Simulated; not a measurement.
# Dielectric response of Li2Se (111) films, part 4 of 5

How well do thin antifluorite Li2Se (111) films screen a perpendicular field?

Plane-wave DFT, PBE, built-in PAW (the session's first sound run).

So far. Step 18 (Atoms held, 15 atoms, units 5, field -0.05 V/Å): The dipole is -0.0600 e·Å, and the gap on the mesh 3.151 eV. Step 19 (Response with the atoms held, 15 atoms, units 5): The induced dipole is that of a conductor 13.94 Å thick.

**20. Relaxing in the field, 15 atoms, units 5, field 0.05 V/Å**

This step: plane-wave DFT, PBE, built-in PAW.

The same pair of relaxations in the field for this thickness.

File input.yaml:

```yaml
crystal:
  lattice:
    - [4.2426406861, -2.9e-09, 0.0]
    - [-2.1213203406, 3.6742346148, 0.0]
    - [0.0, 0.0, 33.5884572681]
  atoms:
    - { symbol: Li, position: [0.6666666667, 0.3333333333, 0.2734037563] }
    - { symbol: Se, position: [0.3333333333, 0.6666666667, 0.2924502321] }
    - { symbol: Li, position: [0.0, 0.0, 0.319909557] }
    - { symbol: Li, position: [0.3333333333, 0.6666666667, 0.3703927647] }
    - { symbol: Se, position: [0.0, 0.0, 0.396758548] }
    - { symbol: Li, position: [0.6666666667, 0.3333333333, 0.4225093515] }
    - { symbol: Li, position: [0.0, 0.0, 0.4741850785] }
    - { symbol: Se, position: [0.6666666667, 0.3333333333, 0.4999999998] }
    - { symbol: Li, position: [0.3333333333, 0.6666666667, 0.5258149215] }
    - { symbol: Li, position: [0.6666666667, 0.3333333333, 0.5774906484] }
    - { symbol: Se, position: [0.3333333333, 0.6666666667, 0.6032414518] }
    - { symbol: Li, position: [0.0, 0.0, 0.6296072354] }
    - { symbol: Li, position: [0.3333333333, 0.6666666667, 0.6800904432] }
    - { symbol: Se, position: [0.0, 0.0, 0.7075497681] }
    - { symbol: Li, position: [0.6666666667, 0.3333333333, 0.7265962438] }
kpoints:
  mp_grid: { grid: [6, 6, 1] }
hamiltonian:
  xc: pbe
scf:
  occupations: { method: fixed }
  convergence: { dr2_threshold: 1.0e-10 }
efield:
  axis: 3
  dipole_correction: true
  ramp_position: 0.97
  ramp_width: 0.06
  amplitude: 0.05
relax:
  f_tol: 0.0006
  max_steps: 70
output:
  write_potential: true
  write_density: true
  volumetric_format: npy
```

Run with:

```bash
$ dft run input.yaml --threads 4 --pin off --max-ram 12288MiB --backend cpu --events-out ev --progress --plain --runs-dir out
```

Numbers of over 12 decimals in the logs are rounded to 6 here.

The program printed:

```text
[...]
Crystal: 15 atoms, lattice volume = 523.592 Å³
Basis set: ecut = 420 eV, 10175 PW (Γ), exchange–correlation on 60×60×450 points (8 copies of the dense FFT grid, shifted against one another)
Bands: 70, of which v1, the nominal top of the filled ones, is band 55 counted from 1 (54 counted from 0)
Symmetry: 6 space group operations
k-points: 7 of 36 (time reversal used)
[...]
- { symbol: Se, position: [0.666667, 0.333333, 0.499914] }
    - { symbol: Li, position: [0.333333, 0.666667, 0.525836] }
    - { symbol: Li, position: [0.666667, 0.333333, 0.577509] }
    - { symbol: Se, position: [0.333333, 0.666667, 0.603149] }
    - { symbol: Li, position: [0, 0, 0.629620] }
    - { symbol: Li, position: [0.333333, 0.666667, 0.680091] }
    - { symbol: Se, position: [0, 0, 0.707436] }
    - { symbol: Li, position: [0.666667, 0.333333, 0.726721] }
[key lines of the parts left out:]
SCF converged after 7 iterations
Free energy (F): -29410.775326 eV
Fermi energy:    -0.451955 eV
Dipole field:    D = 0.024197 V/Å  (p = 0.070014 e·Å, saw-weighted, corrected)
```

Wall time 20 s (4 threads of Arm Neoverse V1, shared host); peak memory 1.1 GiB.

The relaxation took 3 steps and lowered the energy by 2.5e-4 eV; the largest force on the free atoms ends at 2.4e-4 eV/Å.

The dipole is 0.0700 e·Å, and the gap on the mesh 3.164 eV.

**21. Relaxing in the field, 15 atoms, units 5, field -0.05 V/Å**

The opposite sign, again from the field-free geometry; the difference of the two cancels what relaxes without a field.

input.yaml: that of step 20 with these lines changed.

```diff
@@ -33,3 +33,3 @@
   ramp_width: 0.06
-  amplitude: 0.05
+  amplitude: -0.05
 relax:
```

The program printed:

```text
[...]
Crystal: 15 atoms, lattice volume = 523.592 Å³
Basis set: ecut = 420 eV, 10175 PW (Γ), exchange–correlation on 60×60×450 points (8 copies of the dense FFT grid, shifted against one another)
Bands: 70, of which v1, the nominal top of the filled ones, is band 55 counted from 1 (54 counted from 0)
Symmetry: 6 space group operations
k-points: 7 of 36 (time reversal used)
[...]
- { symbol: Se, position: [0.666667, 0.333333, 0.500086] }
    - { symbol: Li, position: [0.333333, 0.666667, 0.525788] }
    - { symbol: Li, position: [0.666667, 0.333333, 0.577461] }
    - { symbol: Se, position: [0.333333, 0.666667, 0.603318] }
    - { symbol: Li, position: [0, 0, 0.629588] }
    - { symbol: Li, position: [0.333333, 0.666667, 0.680054] }
    - { symbol: Se, position: [0, 0, 0.707639] }
    - { symbol: Li, position: [0.666667, 0.333333, 0.726428] }
[key lines of the parts left out:]
SCF converged after 7 iterations
Free energy (F): -29410.775326 eV
Fermi energy:    -0.451955 eV
Dipole field:    D = -0.024197 V/Å  (p = -0.070014 e·Å, saw-weighted, corrected)
```

Elapsed: 21 s, on 4 threads; peak memory 1.1 GiB.

The relaxation took 3 steps and lowered the energy by 2.5e-4 eV; the largest force on the free atoms ends at 2.4e-4 eV/Å.

The dipole is -0.0700 e·Å, and the gap on the mesh 3.164 eV.

**22. Response with the atoms relaxed, 15 atoms, units 5**

This step: plane-wave DFT, PBE, built-in PAW; response to a field along the normal, atoms relaxed.

Local field over the applied field, running mean. From the potentials at -0.05 and 0.05 V/Å; running mean over 3.464 Å, taken twice. The local field over applied field by z:

z (Å), local field over applied field and a bar from the least value:
```
      4.5      0.991 ##############################
      5.0      0.981 ##############################
      5.5      0.953 #############################
      6.0      0.882 ##########################
      6.5      0.788 #######################
      7.0      0.693 ####################
      7.5      0.591 ################
      8.0      0.466 ############
      8.5      0.337 ########
      9.0      0.224 ####
      9.5      0.171 ##
     10.0      0.153 ##
     10.5      0.126 #
     11.0      0.105 
     11.5      0.110 
     12.0      0.125 #
     12.5      0.143 #
     13.0      0.139 #
     13.5      0.125 #
     14.0      0.122 #
     14.5      0.122 #
     15.0      0.121 #
     15.5      0.120 #
     16.0      0.119 #
     16.5      0.120 #
     17.0      0.120 #
     17.5      0.120 #
     18.0      0.120 #
     18.5      0.121 #
     19.0      0.122 #
     19.5      0.122 #
     20.0      0.124 #
     20.5      0.136 #
     21.0      0.144 #
     21.5      0.129 #
     22.0      0.112 
     22.5      0.104 
     23.0      0.120 #
     23.5      0.149 ##
     24.0      0.167 ##
     24.5      0.210 ####
     25.0      0.314 #######
     25.5      0.443 ###########
     26.0      0.570 ################
     26.5      0.677 ###################
     27.0      0.771 #######################
     27.5      0.867 ##########################
     28.0      0.943 ############################
     28.5      0.978 ##############################
     29.0      0.991 ##############################
```

The induced dipole is that of a conductor 16.25 Å thick.

**23. Electronic ε from the series**

This step: plane-wave DFT, PBE, built-in PAW; permittivity from the thickness series, atoms held.

Each added layer adds t(1 − 1/ε) to the dipole term, so the slope against thickness gives ε without a choice of where the film ends.

Numbers from this step:

```yaml
slope: 0.7706
intercept_of_the_fit: 2.208 Å
eps_of_the_interior: 4.359
```

Equivalent conductor thickness against distance between the outer atoms:

| distance between the outer atoms (Å) | equivalent conductor thickness (Å) |
| --- | --- |
| 4.81 | 5.91 |
| 8.28 | 8.59 |
| 15.22 | 13.9 |

By hand, from the thinnest and the thickest film: slope = (13.936 − 5.911) / (15.222 − 4.809) = 0.771, so ε = 1/(1 − 0.771) = 4.36.

**24. Static ε from the series**

This step: plane-wave DFT, PBE, built-in PAW; permittivity from the thickness series, atoms relaxed.

The same fit for the relaxed films. The nearer its slope lies to 1, the more ε hangs on small errors.

This step gave:

* slope: 0.8788
* intercept of the fit: 2.879 Å
* ε of the interior: 8.253

The equivalent conductor thickness by distance between the outer atoms:

| distance between the outer atoms (Å) | equivalent conductor thickness (Å) |
| --- | --- |
| 4.81 | 7.10 |
| 8.28 | 10.2 |
| 15.22 | 16.3 |

By hand, from the thinnest and the thickest film: slope = (16.255 − 7.103) / (15.221 − 4.808) = 0.879, so ε = 1/(1 − 0.879) = 8.26. One nm of such a film has the capacitance of 3.9/8.26 = 0.47 nm of SiO₂ (its equivalent oxide thickness).

**25. The bulk crystal**

This step: plane-wave DFT, PBE, built-in PAW.

System of this step: antifluorite Li2Se. Symmetry: Fm-3m, No. 225, cubic system. The conventional cell has a = 6.000 Å, b = 6.000 Å, c = 6.000 Å, α = 90.00°, β = 90.00°, γ = 90.00°. Se has 8 Li at 2.60 Å nearest. Nearest to Li lie 4 Se at 2.60 Å. Farther neighbours and most contacts between anions are not listed.

Band edges are better read in the bulk than in a thin slab, where confinement and surface states shift them. The bulk run gives them against its mean potential.

File input.yaml:

```yaml
crystal:
  lattice:
    - [0.0, 3.0, 3.0]
    - [3.0, 0.0, 3.0]
    - [3.0, 3.0, 0.0]
  atoms:
    - { symbol: Se, position: [0.0, 0.0, 0.0] }
    - { symbol: Li, position: [0.25, 0.25, 0.25] }
    - { symbol: Li, position: [0.75, 0.75, 0.75] }
kpoints:
  mp_grid: { grid: [8, 8, 8] }
  band_path: { path: [VBM, CBM], npoints: 1 }
hamiltonian:
  xc: pbe
scf:
  occupations: { method: fixed }
  convergence: { dr2_threshold: 1.0e-09 }
output:
  eigenvalues: true
checkpoint:
  write: bulk.run
  compress: false
  write_wavefunctions: false
```

The program printed:

```text
[...]
Crystal: 3 atoms, lattice volume = 54.000 Å³
Basis set: ecut = 420 eV, 1067 PW (Γ)
Bands: 15, of which v1, the nominal top of the filled ones, is band 11 counted from 1 (10 counted from 0)
Symmetry: 48 space group operations
[...]
k-points: 29 of 512
[...]
SCF iter   1: F=—  HF=-5882.266242 eV  |F-HF|=—  |Δ(HF+E_count)|=         —  Δρ=4.38e-4  dr2=9.95e-5  ethr=1.77e-3  ⟨swp⟩=3.9  Hψ=1805  notcnv=0  defer=20
[...]
SCF iter   8: F=-5882.266080 eV  HF=-5882.266080 eV  |F-HF|=4.02e-10  |Δ(HF+E_count)|=   4.46e-9  Δρ=6.48e-7  dr2=3.49e-10  ethr=4.55e-12  ⟨swp⟩=2.2  Hψ=1739  notcnv=0
SCF 1 converged in 8 iterations: F = -5882.266080 eV  dr2 = 3.49e-10
[...]
SCF converged after 8 iterations
Free energy (F): -5882.266080 eV
[...]
Internal energy: -5882.266080 eV  (E = F + TS)
E sigma→0 (E₀):  -5882.266080 eV
Fermi energy:    3.425768 eV
[...]
--- Band table (eV; the first three rows and the last of 29) ---
  k-point 0: bands = [... 7 lower, -7.9734, 3.4258, 3.4258, 3.4258, 6.8167, 9.0556, 9.0556, 9.0556]
  k-point 1: bands = [... 7 lower, -7.9248, 2.7731, 3.3336, 3.3336, 7.3075, 9.2847, 9.2847, 9.4193]
  k-point 2: bands = [... 7 lower, -7.8012, 1.6663, 3.1357, 3.1357, 7.9587, 9.5975, 9.5975, 10.3188]
  k-point 28: bands = [... 7 lower, -7.4911, 1.5227, 1.5227, 1.6704, 8.5844, 9.8194, 11.4701, 11.4701]
```

The job ended after 1.1 s (4 threads; peak memory 0.31 GiB; 3.1 s of CPU time).

This step gave:

```yaml
gap_on_the_k_mesh: 2.979 eV
gap_along_the_path: 2.979 eV
smallest_direct_gap_along_the_path: 3.391 eV
gap_the_smaller_of_path_and_mesh: 2.979 eV
```

The gap is 2.98 eV.

**26. Band edges against the vacuum, levels PBE**

This step: plane-wave DFT, PBE, built-in PAW; band edges against the vacuum, bulk levels by PBE.

System of this step: Li2Se (111), 5 units. The cell holds 15 atoms: 10 Li and 5 Se. Cell: a = 4.243 Å, b = 4.243 Å, c = 33.588 Å, α = 90.0°, β = 90.0°, γ = 120.0°. It derives from Li2Se (antifluorite Li2Se). Vacuum lies along c.

The averaged potential in the middle of the thickest slab ties the bulk's levels to the vacuum level.

File align.yaml:

```yaml
surface:
  bulk: { run: bulk.run }
  slab: { run: rel5.run, axis: 3 }
  face: plus
  period: 3.4641
```

Run with:

```bash
$ dft align-bands align.yaml -- --threads 4 --pin off
```

The program printed:

```text
plus face
ionisation energy 4.526 eV
electron affinity 1.547 eV
  bulk: levels by pbe on the potential of pbe; from 15.06 to 18.53 Å its average varies by 0.0097 eV and climbs by -0.0000; the bulk's density to 0.14 %; the bulk's run parts from the cell's at basis.xc_grid
  vacuum: slopes by 0.0000 eV/Å; line-up 4.6934 eV
  the slab's own level stands -0.053 eV from the bulk's
  of the slab's run: its band edges are its mesh's, and a band can turn off it. A run with kpoints.band_path: { path: [VBM, CBM], npoints: 1 } finds the zone's
```

Wall time 0.06 s (4 threads).

Numbers from this step:

```yaml
ionisation_energy: 4.526 eV
electron_affinity: 1.547 eV
slab_level_shift: -0.05275 eV
```

Check by hand: ionisation energy less affinity, 4.53 − (1.55) = 2.98 eV, is the bulk gap at this level.

The program warns that the averaged potential varies by 0.01 eV in the slab's middle, which these edges carry as an error.

**27. The bulk with HSE06**

This step: plane-wave DFT, HSE06, built-in PAW.

System of this step: antifluorite Li2Se. The structure is cubic, space group Fm-3m (No. 225). Conventional cell: a = 6.000 Å, b = 6.000 Å, c = 6.000 Å, α = 90.00°, β = 90.00°, γ = 90.00°. Se has 8 Li at 2.60 Å nearest. Li has 4 Se at 2.60 Å nearest. Farther neighbours and most contacts between anions are not listed.

A hybrid functional removes part of the gap error, and is affordable in the small bulk cell.

input.yaml, the sections that differ from step 25:

```yaml
kpoints:
  mp_grid: { grid: [6, 6, 6] }
hamiltonian:
  xc: hse06
scf:
  occupations: { method: fixed }
  convergence: { dr2_threshold: 1.0e-08 }
checkpoint:
  write: bulk-hse.run
  compress: false
  write_wavefunctions: false
# crystal, output: as in step 25
```

Run with:

```bash
$ dft run input.yaml --threads 4 --pin off --max-ram 12288MiB --backend cpu --events-out ev --progress --plain --runs-dir out
```

The program printed:

```text
[...]
davidson cushion auto → on  (no smearing: the cushion is to keep the highest requested band from converging to the state above it; pin scf.eigensolver.cushion to override)
Crystal: 3 atoms, lattice volume = 54.000 Å³
Basis set: ecut = 420 eV, 1067 PW (Γ)
Bands: 15, of which v1, the nominal top of the filled ones, is band 11 counted from 1 (10 counted from 0)
Symmetry: 48 space group operations
[...]
k-points: 16 of 216
[...]
SCF iter   1: F=—  HF=-5882.265632 eV  |F-HF|=—  |Δ(HF+E_count)|=         —  Δρ=2.92e-4  dr2=4.99e-5  ethr=1.77e-3  ⟨swp⟩=2.4  Hψ=1657  notcnv=0
[...]
SCF iter   2: F=-5882.265617 eV  HF=-5882.265602 eV  |F-HF|=1.49e-5  |Δ(HF+E_count)|=   3.03e-5  Δρ=1.56e-4  dr2=8.22e-6  ethr=2.27e-7  ⟨swp⟩=5.4  Hψ=870  notcnv=0
SCF 1 stopped early in 2 iterations: F = -5882.265617 eV  dr2 = 8.22e-6
[...]
Exchange kernel: α = 0.2500, screened, ω = 0.2079 Å⁻¹, Wigner–Seitz truncation, v(0) = 1046.8119 eV·Å³, q-mesh 6×6×6, nearest image of the exchange supercell L = 25.46 Å, pair-density grid 15×15×15, without the augmentation charges, whose exchange is taken in its separable form by FFT convolution over the k-point mesh (sized by the pseudopotential files, 24×24×24 at the most), smooth part of the exact exchange by density-matrix convolution
Frozen-core exchange: fock
SCF iter   1: F=—  HF=-5884.135788 eV  |F-HF|=—  |Δ(HF+E_count)|=         —  Δρ=2.38e-3  dr2=2.62e-3  ethr=3.74e-7  ⟨swp⟩=6.9  Hψ=1221  notcnv=0
[...]
SCF iter   5: F=-5884.133780 eV  HF=-5884.133780 eV  |F-HF|=1.41e-7  |Δ(HF+E_count)|=   1.09e-5  Δρ=3.66e-5  dr2=1.74e-6  ethr=2.64e-9  ⟨swp⟩=3.0  Hψ=1265  notcnv=0
SCF 2 stopped early in 5 iterations: F = -5884.133780 eV  dr2 = 1.74e-6
hybrid outer 1: dexx = +3.277e-3 eV, tail = 4.59e-5 eV
[...]
Frozen-core exchange: fock
SCF iter   1: F=—  HF=-5884.133944 eV  |F-HF|=—  |Δ(HF+E_count)|=         —  Δρ=3.60e-5  dr2=3.41e-7  ethr=1.04e-6  ⟨swp⟩=2.1  Hψ=546  notcnv=0
[...]
SCF iter   3: F=-5884.133945 eV  HF=-5884.133945 eV  |F-HF|=4.46e-9  |Δ(HF+E_count)|=   1.55e-8  Δρ=6.52e-6  dr2=9.76e-9  ethr=1.80e-10  ⟨swp⟩=3.0  Hψ=608  notcnv=0
SCF 3 converged in 3 iterations: F = -5884.133945 eV  dr2 = 9.76e-9
hybrid outer 2: dexx = +5.599e-7 eV, tail = 3.56e-8 eV, Δε = 2.18e-3 eV (about 1.16e-4 eV left of the loop's levels)
hybrid SCF converged: 2 outer / 8 inner (+2 warm-up), last move |dexx| = 5.60e-7 eV, tail = 3.56e-8 eV
[...]
Free energy (F): -5884.133945 eV
Frozen-core exchange: fock
[...]
Internal energy: -5884.133945 eV  (E = F + TS)
E sigma→0 (E₀):  -5884.133945 eV
Fermi energy:    2.788195 eV
[...]
--- Band table (eV; the first three rows and the last of 16) ---
  k-point 0: bands = [... 7 lower, -9.6648, 2.7882, 2.7882, 2.7882, 7.1410, 9.4481, 9.4481, 9.4481]
  k-point 1: bands = [... 7 lower, -9.5666, 1.7072, 2.6252, 2.6252, 7.8944, 9.8287, 9.8287, 10.1071]
  k-point 2: bands = [... 7 lower, -9.3527, 0.2164, 2.3438, 2.3438, 8.6510, 9.9569, 9.9569, 11.3516]
  k-point 15: bands = [... 7 lower, -9.0985, 0.4807, 0.9557, 0.9914, 7.9386, 10.9044, 11.4988, 13.2666]
```

The job ended after 6.8 s (4 threads; peak memory 1.6 GiB; 23 s of CPU time).

This step gave:

```yaml
gap_on_the_k_mesh: 3.821 eV
```

The gap is 3.82 eV.

[end of part 4 of 5]

[Logs are printed without paths, hosts, clocks, repeated set-up lines and the standing remarks that a program may print on its own settings, such as how far it seeks lower states.]

[Hosts, paths, dates, database ids (printed as entryN), source tags and the programs' standing remarks are cut or masked in the printed files.]

[Maps of the electrostatic potential energy from the program leave out the sawtooth potential of an applied field or a dipole correction, so their vacuum need not be flat; planar profiles and work functions include it.]
